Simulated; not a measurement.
# Ga2SSe monolayer in a perpendicular field, part 2 of 2

Aim: how the Ga2SSe monolayer screens a field along its normal, and what the field does to its bands. A positive field points along +c.

Plane-wave DFT, PBE-D3(BJ), built-in PAW.

So far. Step 2 (Relaxation): The lattice constant a goes from 3.705 to 3.682 Å.

## 3. Single point, field 0

A sawtooth potential applies the field, turning back in the middle of the vacuum. With the dipole correction the typed value is the field outside the slab. The induced dipole is small, so the SCF threshold is tight.

The cell differs from the one that the last finished run ended in (c 39.980 → 22.719 Å).

File input.yaml:

```yaml
crystal:
  lattice:
    - [3.6816995744, 0.0, 0.0]
    - [-1.8408497872, 3.1884453605, 0.0]
    - [0.0, 0.0, 22.7193149761]
  atoms:
    - { symbol: Se, position: [0.3333333333, 0.6666666667, 0.3961387044] }
    - { symbol: Ga, position: [0.0, 0.0, 0.4499102993] }
    - { symbol: Ga, position: [0.0, 0.0, 0.5576399165] }
    - { symbol: S, position: [0.3333333333, 0.6666666667, 0.6038612956] }
kpoints:
  mp_grid: { grid: [18, 18, 1] }
  band_path:
    path: [[0, 0, 0], [0.5, 0, 0], [0.33333333, 0.33333333, 0], [0, 0, 0]]
    npoints: 16
hamiltonian:
  xc: pbe
  dispersion: d3bj
scf:
  occupations: { method: fermi_dirac, width: 0.02585 }
  convergence: { dr2_threshold: 1.0e-10 }
efield:
  axis: 3
  dipole_correction: true
  ramp_position: 0.97
  ramp_width: 0.06
  amplitude: 0
output:
  dos: { projected: true, e_range: [-6, 5] }
  write_potential: true
  write_density: true
  volumetric_format: npy
  elf: true
```

The run is started by

```sh
$ dft run input.yaml --threads 2 --pin off --max-ram 3072MiB --backend cpu --events-out ev --progress --plain --runs-dir out
```

Numbers of over 12 decimals in the logs are rounded to 6 here.

What it wrote:

```text
[...]
Crystal: 4 atoms, lattice volume = 266.700 Å³
Basis set: ecut = 420 eV, 5199 PW (Γ)
Bands: 29, of which v1, the nominal top of the filled ones, is band 24 counted from 1 (23 counted from 0)
Symmetry: 6 space group operations
[...]
k-points: 37 of 324 (time reversal used)
[...]
SCF iter   1: F=—  HF=-13940.493165 eV  |F-HF|=—  |Δ(HF+E_count)|=         —  Δρ=1.13e-3  dr2=1.33e-2  ethr=1.77e-3  p=-0.003 e·Å  D=-2.16e-3 V/Å  ΔV_dip=0.05 eV  dr2_dipole=3.37e-3  V_vac-E_F(+/−)=5.01/4.96 eV  ⟨swp⟩=8.1  Hψ=5415  notcnv=0
efield: sawtooth ramp at fractional position 0.9700 (set: `efield.ramp_position`, or a place that a band, a saddle search or an elastic batch's reference lends), width 0.0600; the density the first Hamiltonian is built on has a dipole p = -0.003 e·Å; the dipole correction subtracts the counter field D = -2.16e-3 V/Å, which shifts the + side's vacuum level by +0.05 eV against the − side's; the planar-averaged density in the ramp window peaks in size at 1.8e-5 e/Å³
[...]
SCF iter   2: F=—  HF=-13940.493284 eV  |F-HF|=—  |Δ(HF+E_count)|=   1.19e-4  Δρ=9.92e-4  dr2=1.74e-2  ethr=2.77e-5  p=-0.030 e·Å  D=-2.06e-2 V/Å  ΔV_dip=0.47 eV  dr2_dipole=5.88e-3  V_vac-E_F(+/−)=5.14/4.67 eV  ⟨swp⟩=3.0  Hψ=2004  notcnv=0  defer=37
[...]
SCF iter  11: F=-13940.491066 eV  HF=-13940.491066 eV  |F-HF|=1.46e-10  |Δ(HF+E_count)|=  2.13e-10  Δρ=8.38e-8  dr2=3.25e-11  ethr=1.00e-12  p=-0.017 e·Å  D=-1.13e-2 V/Å  ΔV_dip=0.26 eV  dr2_dipole=5.32e-12  V_vac-E_F(+/−)=5.00/4.75 eV  ⟨swp⟩=9.3  Hψ=3152  notcnv=0
SCF 1 converged in 11 iterations: F = -13940.491066 eV  dr2 = 3.25e-11
[...]
NSCF: frozen V_eff on 49 k-points
efield: sawtooth ramp at fractional position 0.9700 (kept from the solve that this one continues, or follows in the run), width 0.0600; the density the first Hamiltonian is built on has a dipole p = -0.017 e·Å; the dipole correction subtracts the counter field D = -1.13e-2 V/Å, which shifts the + side's vacuum level by +0.26 eV against the − side's; the planar-averaged density in the ramp window peaks in size at 1.5e-5 e/Å³
[...]
SCF converged after 11 iterations
Free energy (F): -13940.491066 eV
[...]
Internal energy: -13940.491066 eV  (E = F + TS)
E sigma→0 (E₀):  -13940.491066 eV
Fermi energy:    -0.682378 eV
Dipole field:    D = -0.011335 V/Å  (p = -0.016706 e·Å, saw-weighted, corrected)
Work function:   Φ+ = 5.0032 eV   Φ− = 4.7457 eV
Levels:          The Fermi level and band energies are counted from a zero that moves with the ramp; work functions are not
[...]
--- Band table (eV; the first three rows and the last of 37) ---
  k-point 0: bands = [... 20 lower, -2.9275, -1.9618, -1.9470, -1.9470, 0.3959, 1.5752, 3.2337, 3.2337, ... 1 higher]
  k-point 1: bands = [... 20 lower, -2.9721, -2.2586, -2.0028, -1.9031, 0.6059, 1.7984, 3.0563, 3.2956, ... 1 higher]
  k-point 2: bands = [... 20 lower, -3.0958, -2.8845, -2.1550, -1.8633, 1.0329, 2.1289, 2.8471, 3.4552, ... 1 higher]
  k-point 36: bands = [... 20 lower, -5.3206, -3.9803, -3.2888, -3.2829, 0.8270, 1.7660, 3.0091, 3.8363, ... 1 higher]
```

Elapsed: 22 s, on 2 threads of Arm Neoverse V2, shared host; peak memory 0.64 GiB.

Reading the cycles: dr2 is the Hartree energy of the density residual (eV), the measure of convergence; HF is the Harris–Foulkes estimate of the energy, which meets the free energy F at convergence.

This step gave:

* gap on the k-mesh: 2.247 eV
* dipole along the normal: -0.01671 e·Å
* gap along the path: 2.245 eV
* smallest direct gap along the path: 2.343 eV
* step between the vacuum levels: 0.2575 eV
* ionisation energy, upper face: 6.170 eV
* electron affinity, upper face: 3.925 eV
* ionisation energy, lower face: 5.913 eV
* gap, the smaller of path and mesh: 2.245 eV

Running mean over a fixed 2.7 Å (it still follows the layers) of the planar mean; the ramp of the sawtooth is left out. The electron's electrostatic potential energy less the Fermi level by z:

```csv
z (Å),electron's electrostatic potential energy less the Fermi level (eV)
3.0,4.75
3.5,4.75
4.0,4.75
4.5,4.75
5.0,4.74
5.5,4.74
6.0,4.70
6.5,4.56
7.0,3.92
7.5,2.54
8.0,0.811
8.5,-1.29
9.0,-3.13
9.5,-4.34
10.0,-4.02
10.5,-3.08
11.0,-2.42
11.5,-2.23
12.0,-2.81
12.5,-3.95
13.0,-4.93
13.5,-4.43
14.0,-2.80
14.5,-0.656
15.0,1.80
15.5,3.78
16.0,4.73
16.5,4.94
17.0,4.99
17.5,5.00
18.0,5.00
18.5,5.00
19.0,5.00
19.5,5.00
```

The density of states has structure finer than the step of the table below, so its rows give means over 0.25 eV, whole bins alone (the curve runs from -6 to 3.07 eV). Peaks (eV: height): -4.480: 4.96, -4.370: 5.49, -3.300: 5.79, -3.160: 6.05, -2.750: 6.12, -2.360: 5.17, -1.180: 11.1.

The density of states by energy, zero at the Fermi level of the run, which the smearing sets inside the gap; means over each step:

energy (eV), density of states (states/eV a cell) and a bar:
```
    -5.75        0.5 ###
    -5.50        0.4 ###
    -5.25        0.5 ###
    -5.00        0.9 ######
    -4.75        1.0 #######
    -4.50        3.1 ####################
    -4.25        3.5 ######################
    -4.00        1.8 ############
    -3.75        2.2 ##############
    -3.50        3.4 ######################
    -3.25        4.6 ##############################
    -3.00        3.4 ######################
    -2.75        4.7 ##############################
    -2.50        2.7 #################
    -2.25        2.9 ##################
    -2.00        1.8 ###########
    -1.75        1.6 ##########
    -1.50        1.6 ##########
    -1.25        2.8 ##################
    -1.00        0.0 
    -0.75        0.0 
    -0.50        0.0 
    -0.25        0.0 
     0.00        0.0 
     0.25        0.0 
     0.50        0.0 
     0.75        0.0 
     1.00        0.0 
     1.25        0.8 #####
     1.50        2.0 #############
     1.75        3.3 ######################
     2.00        3.0 ####################
     2.25        3.3 #####################
     2.50        2.5 ################
     2.75        0.9 ######
```

Projected DOS per atom over height of the atomic layer and energy from the Fermi level. Layers: Se Ga Ga S from below.

Values in states/eV, 22 rows by 4 columns, each cell a mean:
```
0.08 0.20 0.11 0.03
0.53 0.87 0.68 0.47
0.57 0.77 0.94 0.58
0.53 0.74 0.82 0.54
0.08 0.10 0.26 0.16
0.00 0.00 0.00 0.00
0.00 0.00 0.00 0.00
0.00 0.00 0.00 0.00
0.00 0.00 0.00 0.00
0.00 0.00 0.00 0.00
0.73 0.26 0.20 0.61
0.78 0.28 0.18 0.31
0.93 0.42 0.27 0.36
1.46 0.57 0.34 0.94
1.59 0.37 0.25 1.68
1.34 0.42 0.45 1.91
0.51 0.27 0.40 1.15
0.81 0.51 0.44 0.89
0.68 0.42 0.50 0.94
0.15 0.10 0.22 0.39
0.12 0.07 0.09 0.15
0.15 0.11 0.10 0.15
```
Columns: height of the atomic layer (Å) from 9 to 13.7 (not evenly spaced); rows upwards: energy from the Fermi level (eV) from -5.96 to 3.04.

The electronic bands at the labelled points (eV, zero at the Fermi level of the run, which the smearing sets inside the gap):

```csv
point,band 21,band 22,band 23,band 24,band 25,band 26,band 27,band 28
Γ,-2.25,-1.28,-1.26,-1.26,1.08,2.26,3.92,3.92
halfway,-3.31,-2.89,-2.04,-1.30,1.82,2.18,4.14,4.35
M,-3.40,-2.91,-2.62,-2.40,1.20,1.48,3.29,3.63
halfway,-3.93,-3.51,-2.72,-2.41,1.74,2.14,3.67,4.11
K,-4.64,-3.30,-2.61,-2.60,1.51,2.45,3.69,4.52
halfway,-3.48,-3.21,-2.76,-1.35,2.42,2.62,3.55,4.54
Γ,-2.25,-1.28,-1.26,-1.26,1.08,2.26,3.92,3.92
```

ELF in the ca plane at fractional y = 0.667, with atoms of Se and S within 0.2 Å of it. It is the smooth field of the valence electrons, not physical close to the nuclei.

Values, 6 rows by 16 columns, each cell a mean:
```
0.00 0.01 0.05 0.18 0.28 0.28 0.44 0.23 0.24 0.10 0.01 0.00 0.00 0.00 0.00 0.00
0.00 0.01 0.14 0.35 0.39 0.28 0.38 0.26 0.39 0.25 0.05 0.00 0.00 0.00 0.00 0.00
0.01 0.13 0.61 0.77 0.71 0.30 0.12 0.46 0.79 0.78 0.37 0.03 0.00 0.00 0.00 0.00
0.02 0.27 0.79 0.61 0.55 0.33 0.05 0.57 0.39 0.88 0.60 0.08 0.00 0.00 0.00 0.00
0.01 0.24 0.77 0.69 0.63 0.32 0.05 0.56 0.57 0.88 0.56 0.07 0.00 0.00 0.00 0.00
0.00 0.08 0.48 0.72 0.66 0.29 0.20 0.39 0.74 0.66 0.25 0.02 0.00 0.00 0.00 0.00
```
Columns run along c (16.0 Å, from fractional 0.23 to 0.93 of the cell), rows up along a (3.7 Å). Atoms in or near the plane, at fractional coordinates: Se at (0.40, 0.33), S at (0.60, 0.33).

Electrostatic potential energy in the ca plane at fractional y = 0.667, with atoms of Se and S within 0.2 Å of it. With pseudopotentials it is smooth inside the atoms' cores, unlike the true potential.

Ten even steps from '0' (-24 eV) to '9' (4 eV), each cell a mean:
```
99999999999999999999887667888766788999999999
99999999999999999999987667888766789999999999
99999999999999999998887777888777788999999999
99999999999999999987557788898887767899999999
99999999999999999852113788999886201589999999
99999999999999999722431589999983000179999999
99999999999999999723551489999972000069999999
99999999999999999832431689999984000179999999
99999999999999999862114788999887312689999999
99999999999999999987667778888877777899999999
```
Columns run along c (16.0 Å, from fractional 0.07 to 0.78 of the cell; values clipped at the 3rd and 97th percentile), rows up along a (3.7 Å). Atoms in or near the plane, at fractional coordinates: Se at (0.40, 0.33), S at (0.60, 0.33).

Valence density in the ca plane at fractional y = 0.667, with atoms of Se and S within 0.2 Å of it. It is the smooth field of the valence electrons, not physical close to the nuclei.

Ten steps, logarithmic in the rise over the least value, from '0' (0 e/Å³) to '9' (31 e/Å³), each cell a mean:
```
00000000000000000000011110000011100000000000
00000000000000000000001110000011000000000000
00000000000000000000011110000011110000000000
00000000000000000011121100000011121100000000
00000000000000000013442100000012232210000000
00000000000000000136873210000012323310000000
00000000000000000137984210000012312320000000
00000000000000000125763110000012323210000000
00000000000000000012332100000011222210000000
00000000000000000001111100000011111000000000
```
Columns run along c (16.0 Å, from fractional 0.07 to 0.78 of the cell), rows up along a (3.7 Å). Atoms in or near the plane, at fractional coordinates: Se at (0.40, 0.33), S at (0.60, 0.33).

The gap is 2.25 eV, with the valence edge 6.17 eV and the conduction edge 3.92 eV under the upper vacuum level.

## 4. Single point, field 0.1 V/Å

input.yaml, as its differences from that of step 3:

```diff
@@ -26,5 +26,4 @@
   ramp_width: 0.06
-  amplitude: 0
+  amplitude: 0.1
 output:
-  dos: { projected: true, e_range: [-6, 5] }
   write_potential: true
@@ -32,2 +31 @@
   volumetric_format: npy
-  elf: true
```

What it wrote:

```text
[...]
Crystal: 4 atoms, lattice volume = 266.700 Å³
Basis set: ecut = 420 eV, 5199 PW (Γ)
Bands: 29, of which v1, the nominal top of the filled ones, is band 24 counted from 1 (23 counted from 0)
Symmetry: 6 space group operations
[...]
k-points: 37 of 324 (time reversal used)
[...]
k-point 0: bands = [... 20 lower, -2.9141, -1.9705, -1.9705, -1.9657, 0.3939, 1.5617, 3.2321, 3.2321, ... 1 higher]
  k-point 1: bands = [... 20 lower, -2.9587, -2.2828, -2.0262, -1.9071, 0.6047, 1.7841, 3.0496, 3.2939, ... 1 higher]
  k-point 2: bands = [... 20 lower, -3.0825, -2.9096, -2.1783, -1.8674, 1.0323, 2.1157, 2.8383, 3.4531, ... 1 higher]
  k-point 36: bands = [... 20 lower, -5.3380, -3.9789, -3.2945, -3.2938, 0.8196, 1.7593, 3.0012, 3.8307, ... 1 higher]
[key lines of the parts left out:]
SCF converged after 15 iterations
Free energy (F): -13940.491522 eV
Fermi energy:    -0.685548 eV
Dipole field:    D = 0.017525 V/Å  (p = 0.025830 e·Å, saw-weighted, corrected)
```

Elapsed: 25 s, on 2 threads; peak memory 0.63 GiB; 49 s of CPU time.

The dipole is 0.0258 e·Å, 0.0425 e·Å from its value without field, and the gap 2.248 eV.

## 5. Atoms held, field -0.1 V/Å

input.yaml, as its differences from that of step 4:

```diff
@@ -26,3 +26,3 @@
   ramp_width: 0.06
-  amplitude: 0.1
+  amplitude: -0.1
 output:
```

What it wrote:

```text
[...]
Crystal: 4 atoms, lattice volume = 266.700 Å³
Basis set: ecut = 420 eV, 5199 PW (Γ)
Bands: 29, of which v1, the nominal top of the filled ones, is band 24 counted from 1 (23 counted from 0)
Symmetry: 6 space group operations
[...]
k-points: 37 of 324 (time reversal used)
[...]
k-point 0: bands = [... 20 lower, -2.9418, -1.9590, -1.9245, -1.9245, 0.3963, 1.5880, 3.2341, 3.2341, ... 1 higher]
  k-point 1: bands = [... 20 lower, -2.9865, -2.2354, -1.9803, -1.9001, 0.6055, 1.8119, 3.0568, 3.2961, ... 1 higher]
  k-point 2: bands = [... 20 lower, -3.1100, -2.8602, -2.1326, -1.8602, 1.0316, 2.1408, 2.8508, 3.4562, ... 1 higher]
  k-point 36: bands = [... 20 lower, -5.3035, -3.9840, -3.2840, -3.2715, 0.8333, 1.7716, 3.0159, 3.8406, ... 1 higher]
[key lines of the parts left out:]
SCF converged after 13 iterations
Free energy (F): -13940.494862 eV
Fermi energy:    -0.680471 eV
Dipole field:    D = -0.040175 V/Å  (p = -0.059213 e·Å, saw-weighted, corrected)
```

Run time: 22 s. Hardware: 2 threads; peak memory 0.63 GiB.

The dipole is -0.0592 e·Å, -0.0425 e·Å from its value without field, and the gap 2.242 eV.

## 6. Response, atoms held

This step: plane-wave DFT, PBE-D3(BJ), built-in PAW; response to a field along the normal, atoms held.

The dipoles give the slope, and the difference of two potentials shows where the field is screened.

This step gave:

* equivalent conductor thickness p/(ε₀AE): 6.555 Å
* distance between the outer atoms: 4.719 Å

The dipole of the cell by applied field:

```csv
applied field (V/Å),dipole of the cell (e·Å)
-0.1000,-0.0592
0.0000,-0.0167
0.1000,0.0258
```

Local field over the applied field, running mean. From the potentials at -0.1 and 0.1 V/Å; running mean over 2.5 Å. Table of local field over applied field by z:

```csv
z (Å),local field over applied field
4.5,0.998
5.0,0.995
5.5,0.986
6.0,0.962
6.5,0.905
7.0,0.792
7.5,0.631
8.0,0.451
8.5,0.276
9.0,0.141
9.5,0.0801
10.0,0.0693
10.5,0.0762
11.0,0.102
11.5,0.119
12.0,0.100
12.5,0.0872
13.0,0.100
13.5,0.148
14.0,0.258
14.5,0.423
15.0,0.601
15.5,0.766
16.0,0.890
16.5,0.957
17.0,0.984
17.5,0.995
18.0,0.998
18.5,0.999
```

Electrons, planar mean, per unit field. Table of induced electron density by z:

```csv
z (Å),induced electron density (e/Å³ per V/Å)
4.5,6.7e-6
5.0,2.1e-5
5.5,6.2e-5
6.0,1.8e-4
6.5,4.8e-4
7.0,0.00120
7.5,0.00256
8.0,0.00355
8.5,0.00190
9.0,8.3e-4
9.5,3.0e-4
10.0,-9.3e-4
10.5,-8.0e-4
11.0,7.2e-4
11.5,-1.8e-4
12.0,-6.4e-4
12.5,0.00124
13.0,4.0e-4
13.5,-8.3e-4
14.0,-0.00144
14.5,-0.00338
15.0,-0.00291
15.5,-0.00142
16.0,-5.6e-4
16.5,-2.0e-4
17.0,-6.9e-5
17.5,-2.2e-5
18.0,-6.9e-6
18.5,-2.2e-6
```

The smaller of the gaps on the path and on the k-mesh, counted as 0 under 0.03 eV. Gap against applied field:

```csv
applied field (V/Å),gap (eV)
-0.1000,2.24
0.0000,2.25
0.1000,2.25
```

By hand: between -0.1 and 0.1 V/Å the dipole changes by 0.08504 e·Å, a slope of 0.4252 e·Å²/V. A perfect conductor of thickness t has p = ε₀AEt, so t = 180.95 × 0.4252 / 11.739 = 6.55 Å (e/ε₀ = 180.95 V·Å, A in Å²).

The induced dipole is that of a conductor 6.55 Å thick.

## 7. Outcome

| Quantity | Value |
| --- | --- |
| gap without field | 2.25 eV |
| ionisation energy, upper face | 6.17 eV |
| electron affinity, upper face | 3.92 eV |
| step between the vacuum levels | 0.257 eV |
| equivalent conductor thickness, atoms held | 6.55 Å |

In words: The induced dipole equals that of a perfect conductor 6.55 Å thick, while the outer atoms lie 4.72 Å apart; an out-of-plane ε follows only once a thickness t is chosen, by 1 − 1/ε = 6.55 Å / t. The two faces differ: the vacuum level above lies 0.26 eV higher than the one below. The gap stays within 0.01 eV of 2.25 eV over the fields run, up to 0.1 V/Å in size. Semilocal functionals give gaps that are too small, and excitons are not included. Spin-orbit coupling is left out.

[Logs are printed without paths, hosts, clocks, repeated set-up lines and the standing remarks that a program may print on its own settings, such as how far it seeks lower states.]

[Hosts, paths, dates, database ids (printed as entryN), source tags and the programs' standing remarks are cut or masked in the printed files.]

[Maps of the electrostatic potential energy from the program leave out the sawtooth potential of an applied field or a dipole correction, so their vacuum need not be flat; planar profiles and work functions include it.]

[The density of states shown here was stored with 400 of the rows of the run's finer table, so its peaks can read low, often by over a quarter, or be missed, and its means over a window can be off by a tenth or more.]
